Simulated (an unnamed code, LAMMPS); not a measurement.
# K+ triflate in vinylene carbonate and dimethyl carbonate and a fluorinated ether (TTE) at 260 K (149 atoms): a short ab initio trajectory, part 2 of 2

How do the atoms of K+ triflate in vinylene carbonate and dimethyl carbonate and a fluorinated ether (TTE) at 260 K (149 atoms) move, and what local order do they keep?

unnamed code; Kohn-Sham DFT, PBE+D3(BJ), PAW (set soft_2), plane waves.

The cell: 35 F, 42 C, 28 O, 42 H, 1 S and 1 K. The network of contacts between molecules at the start is that of the classical potential that made the cell. The density was typed from a rule of thumb and may lie off the real one at this temperature. Sampling is at Γ alone, for a cell whose shortest periodic width is 12 Å.

So far. Step 4 (Dynamics started at 260 K): Over the second half of 75 fs the temperature averages 326 K with swings of 17 K r.m.s. The conserved energy stays within 0.086 meV/atom, peak to peak. From first frame to last H has the largest mean square displacement, 0.26 Å² at the end; the farthest move is 1.03 Å. The mean temperature of 326 K lies well off the 260 K of the input, so the thermostat hasn't yet brought the run to equilibrium. The run spans 0.07 ps, too short for its means to be equilibrium values.

### 6. Single point at the last frame

The last frame is solved once more, with the analyses that the dynamics left out.

input.yaml

```yaml
crystal:
  lattice:
    - [12.47344, 0.0, 0.0]
    - [0.0, 12.47344, 0.0]
    - [0.0, 0.0, 12.47344]
  atoms:
    - { symbol: F, position: [0.66067, 0.48992, 0.95386] }
    - { symbol: C, position: [0.598, 0.57373, 0.92018] }
    - { symbol: F, position: [0.56168, 0.62349, 0.01449] }
    - { symbol: C, position: [0.50315, 0.52768, 0.85595] }
    - { symbol: F, position: [0.44519, 0.45327, 0.92429] }
    - { symbol: F, position: [0.54104, 0.46368, 0.7697] }
    - { symbol: O, position: [0.43739, 0.60462, 0.81643] }
    - { symbol: C, position: [0.34495, 0.57084, 0.75767] }
    - { symbol: C, position: [0.30514, 0.664, 0.68925] }
    - { symbol: F, position: [0.20042, 0.6474, 0.66291] }
    - { symbol: F, position: [0.36047, 0.65978, 0.58985] }
    - { symbol: C, position: [0.30957, 0.77481, 0.73345] }
    - { symbol: F, position: [0.26411, 0.77612, 0.83376] }
    - { symbol: F, position: [0.24149, 0.84011, 0.6759] }
    - { symbol: H, position: [0.6487, 0.63045, 0.87813] }
    - { symbol: H, position: [0.37076, 0.51035, 0.70016] }
    - { symbol: H, position: [0.28903, 0.53934, 0.8166] }
    - { symbol: H, position: [0.38588, 0.81457, 0.73788] }
    - { symbol: F, position: [0.19324, 0.82193, 0.0782] }
    - { symbol: C, position: [0.2728, 0.89732, 0.071] }
    - { symbol: F, position: [0.2568, 0.94528, 0.97546] }
    - { symbol: C, position: [0.38179, 0.8436, 0.0891] }
    - { symbol: F, position: [0.38679, 0.75856, 0.02311] }
    - { symbol: F, position: [0.37408, 0.80448, 0.19392] }
    - { symbol: O, position: [0.45974, 0.91886, 0.0835] }
    - { symbol: C, position: [0.56753, 0.88284, 0.09251] }
    - { symbol: C, position: [0.62287, 0.87931, 0.98649] }
    - { symbol: F, position: [0.54903, 0.86392, 0.90474] }
    - { symbol: F, position: [0.68501, 0.78978, 0.97902] }
    - { symbol: C, position: [0.69244, 0.9773, 0.94746] }
    - { symbol: F, position: [0.6241, 0.06612, 0.94541] }
    - { symbol: F, position: [0.73031, 0.95973, 0.84799] }
    [... 111 atom lines left out ...]
    - { symbol: O, position: [0.36119, 0.06473, 0.49411] }
    - { symbol: C, position: [0.4052, 0.87842, 0.42113] }
    - { symbol: F, position: [0.31621, 0.82797, 0.39021] }
    - { symbol: F, position: [0.49657, 0.83352, 0.37064] }
    - { symbol: F, position: [0.42221, 0.86563, 0.52961] }
    - { symbol: K, position: [0.44297, 0.20046, 0.19275] }
kpoints:
  mp_grid: { grid: [1, 1, 1] }
hamiltonian:
  xc: pbe
  dispersion: d3bj
scf:
  occupations: { method: gaussian, width: 0.05 }
output:
  forces: true
  stress: true
  populations: true
  dos:
    method: { smearing: { sigma: 0.15 } }
    de: 0.1
    projected: { site_lists: { C: [C], F: [F], H: [H], K: [K], O: [O] } }
  eigenvalues: true
  write_density: true
  write_potential: true
  volumetric_format: npy
```

The run is started by

```sh
$ dft run input.yaml --threads 4 --pin off --max-ram 8192MiB --backend cpu --events-out ev --progress --plain --runs-dir out
```

Wall time 37 s (4 threads of Arm Neoverse V2, shared host); peak memory 2.8 GiB; 2.3 min of CPU time.

The program notes that the exchange-correlation potential is rough where the density is thin.

Read from the output:

* free energy: -57794.2468 eV
* free energy per atom: -387.8809 eV/atom
* SCF cycles: 11
* pressure: -0.6833 GPa
* r.m.s. force component: 0.9214 eV/Å
* longest force: 4.647 eV/Å
* Fermi energy: 1.89 eV
* gap (highest filled to lowest empty level): 4.338 eV
* spilling of the projection: 0.01142

Neighbours are counted within 1.85 Å (C-C), 1.34 Å (C-H), 1.62 Å (C-F), 1.73 Å (C-O), 2.21 Å (C-S), 3.48 Å (O-K), 1.93 Å (O-S), the cutoffs taken from the dynamics.

Length of the force by element and coordination:

```
element  coordination  atoms  mean length of the force (eV/Å)  spread  least   most
      C           all     42                             1.93   0.923  0.301   4.65
      C             3     15                             2.11    1.21  0.301   4.65
      C             4     27                             1.82   0.698  0.498   3.13
      F           all     35                            0.915   0.434  0.143   1.87
      H           all     42                            0.953   0.405  0.298   2.02
      K           all      1                            0.304       0  0.304  0.304
      O           all     28                             1.58   0.950  0.301   4.19
      O             1      4                             2.80    1.08   1.16   4.19
      O             2     24                             1.38   0.757  0.301   3.86
      S           all      1                             3.36       0   3.36   3.36
```

Löwdin charges by element and coordination (they lack the spilled electrons, 0.049 e an atom on average):

```
element  coordination  atoms  mean charge (e)  spread   least    most
      C           all     42            0.316   0.359  -0.231   0.760
      C             3     15            0.353   0.329  0.0287   0.716
      C             4     27            0.296   0.373  -0.231   0.760
      F           all     35           -0.247  0.0222  -0.302  -0.194
      H           all     42            0.224  0.0205   0.170   0.262
      K           all      1            0.837       0   0.837   0.837
      O           all     28           -0.353   0.172  -0.791  -0.196
      O             1      4           -0.511   0.151  -0.772  -0.413
      O             2     24           -0.326   0.161  -0.791  -0.196
      S           all      1             2.30       0    2.30    2.30
```

Density of states as counts of states in windows of 1 eV (from the Fermi level), total and the larger projections:

```
from (eV)  to (eV)  total   F p   C p   O p  H s  C s
      -18      -17    4.7   0.4   0.8   0.6  0.3  2.0
      -17      -16    3.5   0.3   0.6   0.4  0.2  1.5
      -16      -15   18.6   1.5   2.6   2.9  1.5  8.1
      -15      -14   11.3   1.6   1.9   1.4  1.4  3.9
      -14      -13   18.3   2.1   1.1   1.8  2.1  3.8
      -13      -12   23.8   5.6   5.3   5.4  1.2  3.4
      -12      -11   21.2   7.4   7.2   2.9  0.7  0.5
      -11      -10   44.8  21.1  12.9   3.3  2.4  1.3
      -10       -9   46.5  16.9  14.0   7.9  3.6  0.9
       -9       -8   34.5   3.8  11.8  11.9  3.9  0.9
       -8       -7   49.2  25.1   6.9  10.6  2.9  0.3
       -7       -6   88.9  57.8  11.0  12.8  4.2  0.7
       -6       -5   68.1  32.8   8.7  20.7  3.6  0.6
       -5       -4   33.4   9.4   6.6  13.5  2.6  0.3
       -4       -3   30.4   1.2   1.8  25.3  1.5  0.1
       -3       -2   12.8   0.3   4.6   7.4  0.0  0.2
       -2       -1    0.1   0.0   0.0   0.0  0.0  0.0
       -1        1    0.0   0.0   0.0   0.0  0.0  0.0
        1        2    0.2   0.0   0.1   0.0  0.0  0.0
        2        3   22.7   0.8  13.0   4.1  1.0  0.6
        3        4   36.0   3.3  15.3   3.7  3.1  1.9
        4        5   33.6   2.5  10.1   2.0  4.3  2.7
```

Between -26 and -18 eV lie 57 more states.

The stored curve holds about 567 of the 638 electrons; the rest, give or take the few that broadening carries across the Fermi level, lie in deeper levels below its range.

Not all projections were asked for or kept, so they needn't add up to the total.

The levels nearest the highest filled one (over half full), pooled over k-points and spins:

```
level less the highest filled one (eV)  occupation
                                -0.702           2
                                -0.368           2
                                -0.234           2
                                -0.125           2
                               -0.0466           2
                                     0           2
                                  4.34           0
                                  4.67           0
                                  4.71           0
                                  4.75           0
                                  4.88           0
                                  4.93           0
```

Valence density in the bc plane at fractional x = 0.395, with atoms of H and C and F and O and S within 0.2 Å of it. It is the smooth field of the valence electrons, not physical close to the nuclei.

Ten steps, logarithmic in the rise over the least value, from '0' (0.00 × 1e0 e/Å³) to '9' (9.60 × 1e0 e/Å³), each cell a mean:
```
00013565410000233210000014653100000
12223554310001355420000001110000000
36765554210001244321222100000000001
58986545432000011123565310000000001
46764345652100000124675310011100001
35655445532000001235554211234410001
56666665420000001344432111245420013
45555566420000001343222211122100013
22212345531000000111134542100000001
01110123310001111000147863101233100
23432100000113343100135652113687411
46764100001345554200011210014787422
46764100124566543100000000012565433
55643101357775421000000000013566555
43442101479864210000000000013455555
55532001357642000011110000012233334
44321000112210000012211100001100013
22211233210000000123322111133310001
01001456531000000234321111478731000
00002466531000000122210002589742100
00001244320000000000000001356643221
00000111100000000000000012345665432
00001222100000000000000136886554431
00012455310000000000000137996322110
```
Columns run along b (12.5 Å), rows up along c (12.5 Å). Atoms in or near the plane, at fractional coordinates: H at (0.81, 0.74), C at (0.84, 0.09), F at (0.76, 0.02), C at (0.36, 0.45), O at (0.30, 0.39), C at (0.07, 0.73), O at (0.06, 0.84), H at (0.22, 0.63), S at (0.03, 0.39), C at (0.88, 0.42).

Electrostatic potential energy in the bc plane at fractional x = 0.395, with atoms of H and C and F and O and S within 0.2 Å of it. With pseudopotentials it is smooth inside the atoms' cores, unlike the true potential.

Values in eV, 13 rows by 16 columns, each cell a mean:
```
  6   4  -9  -7   6   6   4  -2   5   5   6   3  -2   5   5   6
-11 -26 -28 -10   4   6   5   1   3   0   4   6   6   6   6   6
-14 -28  -5 -11  -1   6   6   4  -2 -21  -5   4   2   1   4   4
-21 -38 -28 -22   2   5   5   2  -9  -7   0   2  -5 -13   3   2
  0  -1  -7 -23  -1   5   6   4   2   3  -5   1   4   4   5   3
  5   4   5   2   3   4   3   5   6   5 -18  -1   6  -8  -7   6
-13 -21   6   6   2 -21 -22   0   6   6   6   6   5 -17 -20   2
-34 -20   4   5 -23 -36 -16   3   5   5   6   6   3 -24 -35 -15
-26 -11   4   5  -8  -5   5   5   4   4   5   6   5   0  -2  -7
  4   4  -1  -5   2   6   6   5   2   1   3   4   0   1   6   5
  6   3 -10 -25  -3   5   6   5  -2   3   5   5 -22 -25   3   6
  6   5   2   0   4   6   6   6   5   5   6   4  -8 -37 -14   3
  6   6   1   0   6   6   6   6   5   5   6 -14 -39 -17  -4   4
```
Columns run along b (12.5 Å; values clipped at the 3rd and 97th percentile), rows up along c (12.5 Å). Atoms in or near the plane, at fractional coordinates: H at (0.81, 0.74), C at (0.84, 0.09), F at (0.76, 0.02), C at (0.36, 0.45), O at (0.30, 0.39), C at (0.07, 0.73), O at (0.06, 0.84), H at (0.22, 0.63), S at (0.03, 0.39), C at (0.88, 0.42).

Mean Löwdin charges: C +0.32, F -0.25, H +0.22, K +0.84, O -0.35, S +2.30 e (they miss 1.1 % of the electrons, so they add up to more than the cell's charge). The largest share in the top eV of filled states is O p (67 % of the projected weight), and in the lowest eV of empty states C p (63 % of the projected weight).

A closer look about C129, which bears the longest force: 10 atoms, nearest first, numbered in the order of the input, with positions taken from that point.

```
atom      x      y      z  distance (Å)  bonds  Löwdin charge (e)     Fx     Fy  Fz (eV/Å)
C129   0.00   0.00   0.00          0.00      3               0.03   1.03   3.88       2.34
H132  -0.41  -0.82  -0.50          1.05      1               0.26  -0.39  -1.05      -0.79
C128   0.29   1.31  -0.29          1.37      3               0.06  -0.61  -1.10       0.51
O130   0.11  -0.08   1.43          1.44      2              -0.21   0.05  -0.41      -0.42
H131   0.10   1.89  -1.19          2.24      1               0.25   0.50  -0.13       0.32
O127   0.60   2.02   0.91          2.29      2              -0.21  -0.37  -0.70      -0.70
C126   0.44   1.14   1.95          2.30      3               0.70  -0.15   0.26       2.37
O144  -0.43  -0.08  -2.93          2.97      1              -0.77  -0.38   1.08       0.19
 H53   2.51  -1.90  -0.45          3.18      1               0.25  -1.20   0.45       0.42
 H18  -0.12  -3.20   0.11          3.20      1               0.22   0.83  -0.07      -0.05
```

The column of bonds counts only the pairs C-C within 1.85 Å, C-H within 1.34 Å, C-F within 1.62 Å, C-O within 1.73 Å, C-S within 2.21 Å, O-K within 3.48 Å, O-S within 1.93 Å; other neighbours, such as metal atoms beside each other in a compound, aren't counted, and periodic images can show an atom twice.

### 7. Results

| Item | Value |
| --- | --- |
| mean temperature, second half | 326.1 K |
| temperature swing, second half | 17.22 K |
| mean pressure, second half | 1.036 GPa |
| slope of the conserved energy against time, by least squares | -0.0546 meV/atom/ps |
| free energy per atom | -387.8809 eV/atom |
| pressure | -0.6833 GPa |
| r.m.s. force component | 0.9214 eV/Å |
| gap (highest filled to lowest empty level) | 4.338 eV |
| wall time of the 3 DFT runs | 31 min |

What this shows: Over the second half of 75 fs the temperature averages 326 K with swings of 17 K r.m.s. The conserved energy stays within 0.086 meV/atom, peak to peak. The mean temperature of 326 K lies well off the 260 K of the input, so the thermostat hasn't yet brought the run to equilibrium. The run spans 0.07 ps, too short for its means to be equilibrium values. With the cutoffs above, 64 % of C atoms have 4, all F atoms have 1, all H atoms have 1 and all K atoms have 6 bonded neighbours. Filled and empty levels are parted by 4.34 eV (at Γ alone); a semilocal functional tends to put such gaps too low. In a disordered cell it changes from sample to sample and from frame to frame.

**Limits.** The network of contacts between molecules at the start is that of the classical potential that made the cell; DFT moved the atoms only locally, and no bond changed. The pressure of a single frame lacks the kinetic term, about 0.35 GPa here.

[Logs are printed without paths, hosts, clocks, repeated set-up lines and the standing remarks that a program may print on its own settings, such as how far it seeks lower states.]

[Hosts, paths, dates, database ids (printed as entryN), source tags and the programs' standing remarks are cut or masked in the printed files.]
